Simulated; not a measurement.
# What SrSe4S (built on the sites of a database entry of SrSO4) distorts into, part 2 of 3

Aim: this structure of SrSe4S (built on the sites of a database entry of SrSO4) is to be tested for unstable modes, and one is followed downhill.

DFT PBE, scalar-relativistic, plane waves, norm-conserving pseudopotentials.

So far. Step 4 (The mode frozen in, largest atomic shift 0.6 Å): The run ends at a pressure of -2.17 GPa, with forces up to 0.62 eV/Å. Step 5 (Energy along the mode, all amplitudes (two of the runs …): The lowest of the steps tried is the last one, at 0.6 Å, 140 meV/atom below the parent; the bottom of the well need not coincide with a step.

The structure was built from a prototype and need not be the compound's stable phase.

### 6. Relaxation from the frozen mode

Starting from the lowest point found, all atoms and the cell are let go, so that strain and other modes of the same symmetry can join in.

input.yaml

```yaml
crystal:
  lattice:
    - [0.0, 4.7595965469, 4.7595965469]
    - [4.7595965469, 0.0, 4.7595965469]
    - [4.7595965469, 4.7595965469, 0.0]
  atoms:
    - { symbol: Sr, position: [0.5, 0.5, 0.5] }
    - { symbol: S, position: [0.0, 0.0, 0.0] }
    - { symbol: Se, position: [0.8628027836, 0.7736641215, 0.9519414458] }
    - { symbol: Se, position: [0.4115916491, 0.8628027836, 0.8628027836] }
    - { symbol: Se, position: [0.8628027836, 0.4115916491, 0.7736641215] }
    - { symbol: Se, position: [0.8628027836, 0.9519414458, 0.4115916491] }
kpoints:
  mp_grid: { grid: [8, 8, 8] }
hamiltonian:
  xc: pbe
  pseudopotentials: { kind: nc }
scf:
  occupations: { method: methfessel_paxton, width: 0.2 }
output:
  forces: true
  stress: true
  eigenvalues: true
relax:
  adjacent_minimum: "off"
  f_tol: 0.002
  max_steps: 120
  cell: { stress_tol: 0.03 }
```

Launch:

```console
> dft run input.yaml --threads 8 --pin off --max-ram 14336MiB --backend cpu --events-out ev --progress --plain --runs-dir out
```

Numbers of over 12 decimals in the logs are rounded to 6 here.

Output:

```text
[...]
Crystal: 6 atoms, lattice volume = 215.646 Å³
Basis set: ecut = 1170.089609 eV, 19603 PW (Γ), exchange–correlation on 160×160×160 points (8 copies of the dense FFT grid, shifted against one another)
Bands: 48, of which v1, the nominal top of the filled ones, is band 40 counted from 1 (39 counted from 0)
Symmetry: 3 space group operations
[...]
k-points: 90 of 512 (time reversal used)
[...]
SCF iter   1: F=—  HF=-14430.909111 eV  |F-HF|=—  |Δ(HF+E_count)|=         —  Δρ=3.93e-2  dr2=8.47e0  ethr=3.10e-3  ⟨swp⟩=8.5  Hψ=19635  notcnv=0
[...]
SCF iter  11: F=-14428.389612 eV  HF=-14428.389612 eV  |F-HF|=7.93e-9  |Δ(HF+E_count)|=   1.78e-7  S|Δr|=    0.00e0  Δρ=3.15e-6  dr2=3.29e-8  ethr=1.25e-10  ⟨swp⟩=18.3  Hψ=26612  notcnv=0
SCF 1 converged in 11 iterations: F = -14428.389612 eV  dr2 = 3.29e-8
relax step   1: F+E_penalty+E_count = -14428.38961229 eV  Δ(F+E_penalty+E_count) = +0.000e0 eV  max|allowed force component| = 3.594e-1 eV/Å  Δτ_max = 0.0000 Å  P = -2.175 GPa  Ω = 215.646 Å³  (11 SCF iters, dr2 threshold 1.00e-7 eV, accepted)
Crystal: 6 atoms, lattice volume = 200.114 Å³
Basis set: ecut = 1170.089609 eV, 18211 PW (Γ), exchange–correlation on 160×160×160 points (8 copies of the dense FFT grid, shifted against one another)
[...]
iter 1 solved again at ethr=3.63e-4 eV; its pass at ethr=3.10e-3 eV (dr2=2.90e-1 eV) is discarded
[...]
SCF iter   8: F=-14428.982375 eV  HF=-14428.982375 eV  |F-HF|=2.70e-7  |Δ(HF+E_count)|=   2.75e-6  S|Δr|=    0.00e0  Δρ=5.78e-6  dr2=1.43e-7  ethr=7.50e-10  ⟨swp⟩=12.1  Hψ=22305  notcnv=0
SCF 2 converged in 8 iterations: F = -14428.982375 eV  dr2 = 1.43e-7
relax step   2: F+E_penalty+E_count = -14428.98237537 eV  Δ(F+E_penalty+E_count) = -5.928e-1 eV  max|allowed force component| = 4.032e-1 eV/Å  Δτ_max = 0.1789 Å  P = -0.971 GPa  Ω = 200.114 Å³  energy of the carried Pulay correction = +5.719e-4 eV  (8 SCF iters, dr2 threshold 6.00e-7 eV, accepted)
Crystal: 6 atoms, lattice volume = 186.869 Å³
Basis set: ecut = 1170.089609 eV, 16935 PW (Γ), exchange–correlation on 160×160×160 points (8 copies of the dense FFT grid, shifted against one another)
[...]
SCF iter   8: F=-14429.281018 eV  HF=-14429.281018 eV  |F-HF|=2.04e-7  |Δ(HF+E_count)|=   1.92e-6  S|Δr|=    0.00e0  Δρ=4.91e-6  dr2=8.88e-8  ethr=7.50e-10  ⟨swp⟩=8.1  Hψ=19118  notcnv=0
SCF 3 converged in 8 iterations: F = -14429.281018 eV  dr2 = 8.88e-8
relax step   3: F+E_penalty+E_count = -14429.28101821 eV  Δ(F+E_penalty+E_count) = -2.986e-1 eV  max|allowed force component| = 6.166e-1 eV/Å  Δτ_max = 0.1949 Å  P = +1.776 GPa  Ω = 186.869 Å³  energy of the carried Pulay correction = +1.094e-3 eV  (8 SCF iters, dr2 threshold 6.00e-7 eV, accepted)
[... from here on, the SCF cycles and remarks between the steps are left out ...]
relax step   4: F+E_penalty+E_count = -14429.50567039 eV  Δ(F+E_penalty+E_count) = -2.247e-1 eV  max|allowed force component| = 3.034e-1 eV/Å  Δτ_max = 0.1939 Å  P = +0.483 GPa  Ω = 185.124 Å³  energy of the carried Pulay correction = +1.166e-3 eV  (7 SCF iters, dr2 threshold 6.00e-7 eV, accepted)
relax step   5: F+E_penalty+E_count = -14429.57231545 eV  Δ(F+E_penalty+E_count) = -6.665e-2 eV  max|allowed force component| = 1.740e-1 eV/Å  Δτ_max = 0.1950 Å  P = +1.340 GPa  Ω = 180.185 Å³  energy of the carried Pulay correction = +1.372e-3 eV  (7 SCF iters, dr2 threshold 6.00e-7 eV, accepted)
relax step   6: F+E_penalty+E_count = -14429.59755614 eV  Δ(F+E_penalty+E_count) = -2.524e-2 eV  max|allowed force component| = 1.292e-1 eV/Å  Δτ_max = 0.0404 Å  P = +0.459 GPa  Ω = 183.749 Å³  energy of the carried Pulay correction = +1.223e-3 eV  (6 SCF iters, dr2 threshold 6.00e-7 eV, accepted)
relax step   7: F+E_penalty+E_count = -14429.60286153 eV  Δ(F+E_penalty+E_count) = -5.305e-3 eV  max|allowed force component| = 1.208e-1 eV/Å  Δτ_max = 0.0556 Å  P = -0.064 GPa  Ω = 185.259 Å³  energy of the carried Pulay correction = +1.160e-3 eV  (6 SCF iters, dr2 threshold 6.00e-7 eV, accepted)
relax step   8: F+E_penalty+E_count = -14429.61368021 eV  Δ(F+E_penalty+E_count) = -1.082e-2 eV  max|allowed force component| = 1.880e-2 eV/Å  Δτ_max = 0.0352 Å  P = +0.123 GPa  Ω = 187.092 Å³  energy of the carried Pulay correction = +1.085e-3 eV  (6 SCF iters, dr2 threshold 6.00e-7 eV, accepted)
relax step   9: F+E_penalty+E_count = -14429.61469559 eV  Δ(F+E_penalty+E_count) = -1.015e-3 eV  max|allowed force component| = 7.584e-3 eV/Å  Δτ_max = 0.0231 Å  P = +0.053 GPa  Ω = 188.089 Å³  energy of the carried Pulay correction = +1.045e-3 eV  (7 SCF iters, dr2 threshold 5.18e-8 eV, accepted)
relax step  10: F+E_penalty+E_count = -14429.61477994 eV  Δ(F+E_penalty+E_count) = -8.435e-5 eV  max|allowed force component| = 4.720e-3 eV/Å  Δτ_max = 0.0040 Å  P = -0.003 GPa  Ω = 188.730 Å³  energy of the carried Pulay correction = +1.019e-3 eV  (6 SCF iters, dr2 threshold 9.69e-9 eV, accepted)
relax step  11: F+E_penalty+E_count = -14429.61478900 eV  Δ(F+E_penalty+E_count) = -9.060e-6 eV  max|allowed force component| = 8.265e-4 eV/Å  Δτ_max = 0.0011 Å  P = +0.001 GPa  Ω = 188.728 Å³  energy of the carried Pulay correction = +1.019e-3 eV  (6 SCF iters, dr2 threshold 1.39e-9 eV, accepted)
relax step  12: F+E_penalty+E_count = -14429.61659863 eV  Δ(F+E_penalty+E_count) = -1.810e-3 eV  max|allowed force component| = 8.599e-4 eV/Å  Δτ_max = 0.0000 Å  P = +0.049 GPa  Ω = 188.728 Å³  stress off target by 1.39e-1 GPa  SCF on the basis re-selected at this cell (its energy is not comparable with the rows above)  (6 SCF iters)
relax step  13: F+E_penalty+E_count = -14429.61688428 eV  Δ(F+E_penalty+E_count) = -2.856e-4 eV  max|allowed force component| = 3.211e-3 eV/Å  Δτ_max = 0.0078 Å  P = +0.000 GPa  Ω = 189.364 Å³  energy of the carried Pulay correction = -2.673e-5 eV  (6 SCF iters, dr2 threshold 4.86e-8 eV, accepted)
relax step  14: F+E_penalty+E_count = -14429.61689132 eV  Δ(F+E_penalty+E_count) = -7.047e-6 eV  max|allowed force component| = 2.794e-3 eV/Å  Δτ_max = 0.0057 Å  P = +0.013 GPa  Ω = 189.531 Å³  energy of the carried Pulay correction = -3.373e-5 eV  (7 SCF iters, dr2 threshold 6.44e-10 eV, accepted)
relax step  15: F+E_penalty+E_count = -14429.61689664 eV  Δ(F+E_penalty+E_count) = -5.321e-6 eV  max|allowed force component| = 5.512e-4 eV/Å  Δτ_max = 0.0017 Å  P = +0.000 GPa  Ω = 189.546 Å³  energy of the carried Pulay correction = -3.433e-5 eV  (6 SCF iters, dr2 threshold 4.88e-10 eV, accepted)
[...]
SCF iter   6: F=-14429.616932 eV  HF=-14429.616932 eV  |F-HF|=9.09e-12  |Δ(HF+E_count)|=  1.82e-12  S|Δr|=    0.00e0  Δρ=1.13e-7  dr2=6.38e-12  ethr=1.00e-12  ⟨swp⟩=6.3  Hψ=20848  notcnv=0
SCF 16 converged in 6 iterations: F = -14429.616932 eV  dr2 = 6.38e-12
relax step  16: F+E_penalty+E_count = -14429.61693225 eV  Δ(F+E_penalty+E_count) = -3.561e-5 eV  max|allowed force component| = 5.524e-4 eV/Å  Δτ_max = 0.0000 Å  P = +0.001 GPa  Ω = 189.546 Å³  stress off target by 1.09e-3 GPa  SCF on the basis re-selected at this cell (its energy is not comparable with the rows above)  (6 SCF iters)
[...]
SCF converged after 6 iterations
[...]
Free energy (F): -14429.616932 eV
[...]
Internal energy: -14429.618153 eV  (E = F + TS)
E sigma→0 (E₀):  -14429.617237 eV
Entropy (-TS):   0.001221 eV (0.203 meV/atom)
Fermi energy:    6.444732 eV
Step filling:    the computed levels leave a gap of 0.6011 eV = 3.0 smearing widths at the electron count; against every level under it full and every level over it empty, smearing changes F+E_penalty+E_count by +0.184 meV and its σ→0 estimate by -0.121 meV
[...]
--- Forces (eV/Å), atoms counted from 1 ---
  atom   1  Sr     0.00006112    -0.00006112    -0.00006112
  atom   2  S      0.00005583    -0.00005583    -0.00005583
  atom   3  Se    -0.00055256    -0.00016473    -0.00027358
  atom   4  Se    -0.00000337     0.00000337     0.00000337
  atom   5  Se     0.00016473    -0.00027358     0.00055256
  atom   6  Se     0.00027358     0.00055256    -0.00016473
  max |Σ_I F_I| component: 6.71e-7 eV/Å
--- Stress (GPa, compression-positive) ---
        0.000827       0.000260       0.000260
        0.000260       0.000827      -0.000260
        0.000260      -0.000260       0.000827
  P = ⅓ Tr σ = 0.0008 GPa (0.008 kbar)
--- Band table (eV; the first three rows and the last of 90) ---
  k-point 0: bands = [... 36 lower, 5.2472, 5.2472, 6.1674, 6.1674, 7.0134, 8.0860, 8.2904, 8.2904, ... 4 higher]
  k-point 1: bands = [... 36 lower, 5.0177, 5.2532, 5.6361, 6.0090, 7.4083, 8.0827, 8.2978, 8.4514, ... 4 higher]
  k-point 2: bands = [... 36 lower, 4.4180, 4.9881, 5.3694, 5.6995, 7.5003, 8.0496, 8.3216, 8.8053, ... 4 higher]
  k-point 89: bands = [... 36 lower, 4.7382, 4.7382, 6.0398, 6.0398, 7.1033, 8.3503, 8.3503, 8.3814, ... 4 higher]
--- Relaxed structure (14 steps of the walk, 14 accepted, 2 SCFs on fresh bases) ---
  F+E_penalty+E_count = -14429.61693225 eV   max|allowed force component| = 5.524e-4 eV/Å   (the final SCF, on the basis selected at the relaxed cell)
  cell:  # Å, volume = 189.5465 Å³
    - [-0.534489, 4.841568, 4.841568]
    - [4.307079, 0.0, 4.307079]
    - [4.307079, 4.307079, 5.551115123125783e-17]
  atoms:
    - { symbol: Sr, position: [0.391420, 0.536193, 0.536193] }
    - { symbol: S, position: [-0.00375681, 0.00125227, 0.00125227] }
    - { symbol: Se, position: [0.913650, 0.669096, 0.954863] }
    - { symbol: Se, position: [0.371388, 0.876204, 0.876204] }
    - { symbol: Se, position: [0.913650, 0.462392, 0.669096] }
    - { symbol: Se, position: [0.913650, 0.954863, 0.462392] }
```

It took 3.5 min on 8 threads of AMD EPYC 9R45 (Zen 5), shared host; peak memory 3.7 GiB; 27 min of CPU time.

The steps of the relaxation:

```csv
step,energy less that of the first step (eV),largest force component (eV/Å),pressure (GPa),volume (Å³)
1,0.0000,0.3594,-2.17,215.65
2,-0.5928,0.4032,-0.97,200.11
3,-0.8914,0.6166,1.78,186.87
4,-1.1161,0.3034,0.48,185.12
5,-1.1827,0.1740,1.34,180.19
6,-1.2079,0.1292,0.46,183.75
7,-1.2132,0.1208,-0.06,185.26
8,-1.2241,0.0188,0.12,187.09
9,-1.2251,0.0076,0.05,188.09
10,-1.2252,0.0047,0.00,188.73
11,-1.2252,0.0008,0.00,188.73
12*,-1.2270,0.0009,0.05,188.73
13,-1.2273,0.0032,0.00,189.36
14,-1.2273,0.0028,0.01,189.53
15,-1.2273,0.0006,0.00,189.55
16*,-1.2273,0.0006,0.00,189.55
```

Relaxation steps marked * repeat the geometry before them on a plane-wave basis chosen anew for their cell, so energy and pressure can jump there.

Forces are held to the 3 operations that the run works with; a distortion that breaks them can't arise in this run.

```csv
"conventional cell, symmetrised",before,after,change
a (Å),6.731,6.091,-9.5 %
b (Å),6.731,6.091,-9.5 %
c (Å),16.488,17.697,+7.3 %
volume (Å³/atom),35.94,31.59,-12.1 %
```

The atoms that moved most (Å, as changes of fractional coordinates times the final cell):

```csv
atom,dx,dy,dz,length
Sr1,0.370,-0.370,-0.370,0.641
Se3,-0.465,0.259,-0.204,0.570
Se6,0.204,0.465,0.259,0.570
Se5,-0.259,-0.204,0.465,0.570
Se4,0.137,-0.137,-0.137,0.237
S2,0.013,-0.013,-0.013,0.022
```

Final coordinates:

```xyz
6
Lattice="-0.5345 4.8416 4.8416 4.3071 0.0000 4.3071 4.3071 4.3071 0.0000" Properties=species:S:1:pos:R:3 pbc="T T T"
Sr    4.4096    4.2045    4.2045
S     0.0128   -0.0128   -0.0128
Se    6.5062    8.5362    7.3053
Se    7.3493    5.5720    5.5720
Se    4.3851    7.3053    6.4151
Se    5.6159    6.4151    8.5362
```

This step gave:

| Property | Result |
| --- | --- |
| pressure | 8.27e-4 GPa |
| volume per atom | 31.59 Å³ |
| gap on the k-mesh | 0.6011 eV |

The distorted start has space group R3; the relaxation ends in R3.

### 7. The new phase in its own primitive cell

The relaxed structure is symmetrised, reduced to its primitive cell and relaxed tightly, as its phonons need.

input.yaml

```yaml
crystal:
  lattice:
    - [3.0455649819, 1.7583577621, 5.8991491094]
    - [-3.0455649819, 1.7583577621, 5.8991491094]
    - [0.0, -3.5167155243, 5.8991491094]
  atoms:
    - { symbol: Sr, position: [0.5361934992, 0.5361934992, 0.5361934992] }
    - { symbol: S, position: [0.0012522711, 0.0012522711, 0.0012522711] }
    - { symbol: Se, position: [0.9548626333, 0.6690959941, 0.4623916928] }
    - { symbol: Se, position: [0.8762039096, 0.8762039096, 0.8762039096] }
    - { symbol: Se, position: [0.6690959941, 0.4623916928, 0.9548626333] }
    - { symbol: Se, position: [0.4623916928, 0.9548626333, 0.6690959941] }
kpoints:
  mp_grid: { grid: [6, 6, 6] }
hamiltonian:
  xc: pbe
  pseudopotentials: { kind: nc }
scf:
  occupations: { method: fixed }
output:
  forces: true
  stress: true
  eigenvalues: true
relax:
  adjacent_minimum: "off"
  f_tol: 0.001
  max_steps: 60
  cell: { stress_tol: 0.01 }
```

Output:

```text
[...]
Crystal: 6 atoms, lattice volume = 189.546 Å³
Basis set: ecut = 1170.089609 eV, 17175 PW (Γ), exchange–correlation on 160×160×160 points (8 copies of the dense FFT grid, shifted against one another)
Bands: 48, of which v1, the nominal top of the filled ones, is band 40 counted from 1 (39 counted from 0)
Symmetry: 3 space group operations
[...]
- [3.045638, 1.758400, 5.899413]
    - [-3.045638, 1.758400, 5.899413]
    - [0, -3.516800, 5.899413]
  atoms:
    - { symbol: Sr, position: [0.536203, 0.536203, 0.536203] }
    - { symbol: S, position: [0.00123519, 0.00123519, 0.00123519] }
    - { symbol: Se, position: [0.954852, 0.669083, 0.462430] }
    - { symbol: Se, position: [0.876197, 0.876197, 0.876197] }
    - { symbol: Se, position: [0.669083, 0.462430, 0.954852] }
    - { symbol: Se, position: [0.462430, 0.954852, 0.669083] }
[key lines of the parts left out:]
SCF converged after 6 iterations
Free energy (F): -14429.615709 eV
Fermi energy:    6.196594 eV
P = ⅓ Tr σ = 0.0005 GPa (0.005 kbar)
```

Wall time 25 s (8 threads); peak memory 2.5 GiB; 3.1 min of CPU time.

Little changed from the start: no atom moved by 0.005 Å and no cell edge by 0.1 %.

This step gave:

- pressure: 4.64e-4 GPa
- gap on the k-mesh: 0.6046 eV
- direct gap on mesh: 0.8456 eV

The largest force component left is 0.78 meV/Å and the pressure is 0.000 GPa, within the tolerances set. The cell now holds 31.59 Å³/atom.

[end of part 2 of 3]

[Logs are printed without paths, hosts, clocks, repeated set-up lines and the standing remarks that a program may print on its own settings, such as how far it seeks lower states.]

[Hosts, paths, dates, database ids (printed as entryN), source tags and the programs' standing remarks are cut or masked in the printed files.]
